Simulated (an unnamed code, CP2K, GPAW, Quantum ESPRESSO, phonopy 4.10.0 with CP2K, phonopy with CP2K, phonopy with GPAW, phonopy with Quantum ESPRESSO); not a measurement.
# SrLiI3 (Pm-3m): modes at Γ in several programs, part 3 of 3

Is this structure of SrLiI3 (Pm-3m) stable at the zone centre, and do the programs agree?

Quantum ESPRESSO 7.5; DFT LDA, plane waves, GBRV ultrasoft pseudopotentials (first level; the others are named where they enter).

So far, highest optical zone-centre mode (no LO-TO term) (cm⁻¹): step 5 (from forces to phonons, Quantum ESPRESSO LDA (own cell)) 166; step 8 (force constants by phonopy, GPAW LDA (own cell)) 165; step 11 (from forces to phonons, GPAW LDA dzp) 166.

The structure was built from a prototype and need not be the compound's stable phase.

### Step 14. Force constants by phonopy, CP2K GFN1-xTB

Level of this step: GFN1-xTB tight binding, periodic (phonopy 4.10.0 with CP2K).

The input, phonons.py:

```python
import numpy as np
import phonopy

ph = phonopy.load('phonopy_disp.yaml', produce_fc=False, is_nac=False)
f = np.load('forces.npy')
ph.forces = f - f.mean(axis=1, keepdims=True)
ph.produce_force_constants()
ph.symmetrize_force_constants()
ph.run_qpoints([[0, 0, 0]])
print('THz', np.round(ph.qpoints.frequencies[0], 3))
ph.set_irreps([0, 0, 0], degeneracy_tolerance=0.05)
ph.show_irreps()
```

On the command line:

```console
$ python phonons.py
```

The log of the run:

```text
THz [-4.135 -4.135 -4.135 -0.773 -0.773 -0.773 -0.    -0.     0.     1.053
  1.053  1.053  5.725  5.725  5.725]

-------------------------------
  Irreducible representations
-------------------------------
q-point: [0. 0. 0.]
Point group: m-3m
Point group at q-point: m-3m

Original rotation matrices:

     1         2         3         4         5         6
 --------  --------  --------  --------  --------  --------
  1  0  0  -1  0  0   0 -1  0   0  1  0  -1  0  0   1  0  0
  0  1  0   0 -1  0   1  0  0  -1  0  0   0 -1  0   0  1  0
  0  0  1   0  0 -1   0  0  1   0  0 -1   0  0  1   0  0 -1

     7         8         9        10        11        12
 --------  --------  --------  --------  --------  --------
[...]
13        14        15        16        17        18
 --------  --------  --------  --------  --------  --------
[...]
37        38        39        40        41        42
[...]
43        44        45        46        47        48
[...]
Transformation matrix:

 1.000  0.000  0.000
 0.000  1.000  0.000
[...]
C2        sgd       C3        S6        C4        S4
[...]
C3        S6        C2        sgd       C3        S6
[...]
C4        S4        C3        S6        C4        S4
[...]
C3        S6        C2        sgd       C3        S6
 --------  --------  --------  --------  --------  --------
[...]
C2        sgd       C3        S6        C4        S4
 --------  --------  --------  --------  --------  --------
[...]
0  0 -1   0  0  1   0  0 -1   0  0  1   0  0 -1   0  0  1
  0 -1  0   0  1  0  -1  0  0   1  0  0   0  1  0   0 -1  0

Character table:

  1 (  -4.135): T1u
    ( 3,   0.0) ( 3, 180.0) ( 1,   0.0) ( 1, 180.0) ( 1, 180.0) ( 1,   0.0)
    ( 1,   0.0) ( 1, 180.0) ( 1, 180.0) ( 1,   0.0) ( 1, 180.0) ( 1,   0.0)
    ( 1, 180.0) ( 1,   0.0) ( 1, 180.0) ( 1,   0.0) ( 0,   0.0) ( 0,   0.0)
[...]
4 (  -0.773): T2u
[...]
7 (  -0.000): T1u
[...]
10 (   1.053): T1u
[...]
13 (   5.725): T1u
[...]
( 0,   0.0) ( 0,   0.0) ( 1, 180.0) ( 1,   0.0) ( 0,   0.0) ( 0,   0.0)
    ( 1, 180.0) ( 1,   0.0) ( 0,   0.0) ( 0,   0.0) ( 1,   0.0) ( 1, 180.0)
```

Worked out from the results:

| Property | Result |
| --- | --- |
| highest optical zone-centre mode (no LO-TO term) | 190.9 cm⁻¹ |
| lowest optical zone-centre mode | -137.9 cm⁻¹ |

No LO-TO term; unit eigenvectors of the mass-weighted matrix. The modes at Γ (shares of kinetic energy by element, %) (negative means imaginary):

```
mode  frequency (cm⁻¹)  symmetry  Li %  Sr %  I %
   1            -137.9       T1u    97     0    3
   2            -137.9       T1u    97     0    3
   3            -137.9       T1u    97     0    3
   4             -25.8       T2u     0     0  100
   5             -25.8       T2u     0     0  100
   6             -25.8       T2u     0     0  100
   7               0.0       T1u     1    18   80
   8               0.0       T1u     1    18   80
   9               0.0       T1u     1    18   80
  10              35.1       T1u     1    34   65
  11              35.1       T1u     1    34   65
  12              35.1       T1u     1    34   65
  13             190.9       T1u     0    47   53
  14             190.9       T1u     0    47   53
  15             190.9       T1u     0    47   53
```

Displacements in mode 2 (-137.9 cm⁻¹), the largest set to 1:
```
Li1  0.00 -0.05  1.00
Sr2  0.00  0.00  0.01
I3   0.00  0.00 -0.01
I4   0.00  0.00 -0.03
I5   0.00  0.00 -0.03
```

Displacements in mode 14 (190.9 cm⁻¹), the largest set to 1:
```
Li1  0.00  0.13  0.22
Sr2  0.00 -0.57 -1.00
I3   0.00 -0.05  0.87
I4   0.00  0.49 -0.09
I5   0.00 -0.05 -0.09
```

The highest optical mode goes from 166 cm⁻¹ in the first level to 191 cm⁻¹ in the same cell, which was relaxed with LDA and not with GFN1-xTB.

### Step 15. Side by side: Quantum ESPRESSO LDA GBRV ultrasoft 45 (own cell) and CP2K GFN1-xTB

Numbers from this step:

| Property | Result |
| --- | --- |
| root-mean-square difference | 14.55 cm⁻¹ |
| largest difference | 25.26 cm⁻¹ |

Optical modes, paired by symmetry label. Frequencies side by side, by row:

```csv
q (reciprocal lattice),mode,Quantum ESPRESSO LDA GBRV ultrasoft 45 (own cell) (cm⁻¹),CP2K GFN1-xTB (cm⁻¹)
0 0 0,1,-152.3,-137.9
0 0 0,2,-152.3,-137.9
0 0 0,3,-152.3,-137.9
0 0 0,4,-26.29,-25.79
0 0 0,5,-26.29,-25.79
0 0 0,6,-26.29,-25.79
0 0 0,10,33.45,35.14
0 0 0,11,33.45,35.14
0 0 0,12,33.45,35.14
0 0 0,13,165.7,190.9
0 0 0,14,165.7,190.9
0 0 0,15,165.7,190.9
```

The largest difference on the solved modes is 25.3 cm⁻¹, 15 % of the first level's highest frequency, on a mode that goes from 166 to 191 cm⁻¹.

### Step 16. The ladder

Results are set side by side.

Optical modes at the zone centre, no LO-TO term. Levels:

```csv
level,volume (Å³/atom),highest (cm⁻¹),median (cm⁻¹),lowest optical (cm⁻¹),imaginary modes
Quantum ESPRESSO LDA GBRV ultrasoft 45 (own cell),47.54,165.7,3.6,-152.3,6
GPAW LDA 650 (own cell),47.82,165.2,3.3,-152.6,6
GPAW LDA dzp,47.54,166.4,-46.7,-178,9
CP2K GFN1-xTB,47.54,190.9,4.7,-137.9,6
```

The highest mode spans 165.2 to 190.9 cm⁻¹ over the rows.

### Step 17. Results

```yaml
space_group_after_relaxation: Pm-3m
highest_and_lowest_optical_mode_quantum_espresso_lda_gbrv_ultrasoft_45_own_cell: 166 and -152 cm⁻¹
highest_and_lowest_optical_mode_gpaw_lda_650_own_cell: 165 and -153 cm⁻¹
highest_and_lowest_optical_mode_gpaw_lda_dzp: 166 and -178 cm⁻¹
highest_and_lowest_optical_mode_cp2k_gfn1_xtb: 191 and -138 cm⁻¹
highest_optical_zone_centre_mode_no_lo_to_term_first_level: 165.7 cm⁻¹
```

With Quantum ESPRESSO LDA the optical modes of SrLiI3 at the zone centre run from 152i to 166 cm⁻¹, so the structure is a saddle point at this level. Without the LO-TO term the highest polar mode is the transverse one. In the first level's cell, CP2K GFN1-xTB misses Quantum ESPRESSO LDA GBRV ultrasoft 45 by 8.8 %, and GPAW LDA dzp, the farthest, misses it by 24 % of its highest frequency (root mean square). Each in its own relaxed cell, GPAW LDA 650 misses Quantum ESPRESSO LDA GBRV ultrasoft 45 by 0.23 % of its highest frequency (root mean square). Of the further levels GPAW LDA 650 (own cell) and CP2K GFN1-xTB stand closest, 9.0 % apart by the same measure. Imaginary modes count as negative numbers here; near zero a small change of the force constants moves a frequency far, so these shares overstate differences in soft modes and another measure could rank the levels otherwise. The forces of GPAW LDA dzp don't sum to zero, a ripple of the grid, which takes part in the differences above. Where modes are paired by rank, a crossing of modes can hide larger changes than these shares show. Every level has imaginary modes at the zone centre, so this structure is a saddle point. No LO-TO term was added to the displaced-cell results, so polar modes near Γ lack their splitting. Fitted and semiempirical models are trusted only near the systems that they were fitted to. These are harmonic frequencies at zero temperature: anharmonic shifts and linewidths and thermal expansion are left out. Spin-orbit coupling is left out, which can matter for the heavy elements here. The unnamed code's run uses PAW files made for PBE under another functional. The structure is a hypothetical one, built on a prototype.

Measured cost of this study's runs, whether or not they are used above (SrLiI3, 5 atoms, k-mesh 4×4×4), on shared hosts:

| program | run | level | cutoff | basis | supercell | hardware | wall time |
| --- | --- | --- | --- | --- | --- | --- | --- |
| unnamed code | SCF | LDA | 420 eV | – | – | 2 threads of Arm Neoverse V2 | 3.2 s |

[Host names and launcher messages were left out of these logs when they were recorded.]

[Logs are printed without paths, hosts, clocks, repeated set-up lines and the standing remarks that a program may print on its own settings, such as how far it seeks lower states.]

[Hosts, paths, dates, database ids (printed as entryN), source tags and the programs' standing remarks are cut or masked in the printed files.]
